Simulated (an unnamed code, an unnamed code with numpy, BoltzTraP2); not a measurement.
# LuGaN2 (invented, CuAu-ordered zincblende type): electron mobility, acoustic against temperature, fitted and tested on a withheld row

System: LuGaN2 (invented, CuAu-ordered zincblende type), 1 Ga, 1 Lu and 2 N in the cell, space group P-4m2. Cell as run: a = 3.402, b = 3.402, c = 4.769 Å, angles 90.0, 90.0, 90.0°, 4 atoms. From the study “What limits the mobility in LuGaN2 (invented, CuAu-ordered zincblende type)”.

Method: DFT PBEsol, scalar-relativistic, plane waves, PAW (unnamed code). Settings shared by all rows: cutoff 420 eV. The relaxation-time mobilities include in-scattering, computed again from the inputs after a first pass without it. The continuum model cannot tell whether a carrier traps itself on a few atoms, as holes do in many halides and oxides. Two models stand side by side: the polaron model dresses the carrier and counts polar modes alone, while the relaxation-time model keeps the bare mass and adds acoustic and impurity scattering, so their mobilities need not agree. Hellwarth's formula also reads low where kT is well under the phonon energy, by about 3kT/2ħω. These are closed-form models on parabolic, isotropic bands, good for trends.

Models at n = N_ionised = 1e16 cm^-3; no intervalley or optical deformation scattering.

The table, with one value held back:

| temperature (K) | electron mobility, acoustic (cm²/Vs) |
| --- | --- |
| 100 | 816000 |
| 150 | 445000 |
| 200 | 289000 |
| 300 | 157000 |
| 400 | 102000 |
| 500 | 73200 |
| 700 | ? |

**Question.** Fit the rows given and predict the electron mobility, acoustic at temperature = 700 K.

**Law.** Phonon-limited mobilities often follow a power of the temperature over a limited range, a straight line of ln μ against ln T. Only rows from 200 K up are used. In symbols, ln μ = c0 + c1 ln T, with electron mobility, acoustic in cm²/Vs.

**Fit.** Least squares on 4 rows: the means are 5.80205 for ln T and 11.818 for ln μ; the sums about the means are Sxx = 0.469506 and Sxy = -0.703874. So c1 = Sxy/Sxx = -1.4992 and c0 = 11.818 − c1 × 5.80205 = 20.516.

```
temperature (K)    ln T     ln μ  computed       fit  computed − fit
            200  5.2983  12.5742    289000  288597.6           402.4
            300  5.7038  11.9640    157000  157135.4          -135.4
            400  5.9915  11.5327    102000  102083.2           -83.2
            500  6.2146  11.2010     73200   73062.6           137.4
```

The exponent is c1 = -1.5, so μ goes as T^-1.5 over this range. This recovers the T^(−3/2) law that the deformation-potential formula has built in.

**Prediction.** At temperature = 700 K, ln T = 6.5511, the fit gives ln μ = 10.6946, so the law predicts 44116.6 cm²/Vs. The computed value is 44200 cm²/Vs, 83.4 above the prediction. The row lies beyond the fitted rows, so this is an extrapolation.

Measured cost of this study's runs, whether or not they are used above (PBEsol, LuGaN2, 4 atoms), all on 2 threads of AMD EPYC 7R43 (Zen 3), shared host:

| program | run | k-mesh | cutoff | dense mesh | runs | wall time |
| --- | --- | --- | --- | --- | --- | --- |
| unnamed code | SCF | 6×6×4 | 420 eV | – | 1 | 5 s |
| unnamed code | cell relaxation | 6×6×4 | 420 eV | – | 1 | 45 s |
| unnamed code | cell relaxation | 8×8×6 | 420 eV | – | 2 | 19 to 33 s each |
| unnamed code | SCF, dense-mesh levels and bands, from a saved state | 8×8×6 | 420 eV | 18×18×12 | 1 | 44 s |
| unnamed code | SCF and states at listed k-points, from a saved state | 8×8×6 | 420 eV | – | 1 | 22 s |
| BoltzTraP2 | BoltzTraP2 interpolation and integration | – | – | 18×18×12 | 1 | 9.5 s |
| unnamed code | relaxation of atoms and states at listed k-points | 6×6×6 | 420 eV | – | 6 | 17 to 33 s each |
| unnamed code | SCF | 6×6×6 | 420 eV | – | 1 | 15 s |
| unnamed code | DFPT phonons | 8×8×6 | 420 eV | – | 1 | 5.4 min |

[Launcher and loader lines and one remark on files are left out of these logs.]

[Logs are printed without paths, hosts, clocks, repeated set-up lines and the standing remarks that a program may print on its own settings, such as how far it seeks lower states.]

[Hosts, paths, dates, database ids (printed as entryN), source tags and the programs' standing remarks are cut or masked in the printed files.]
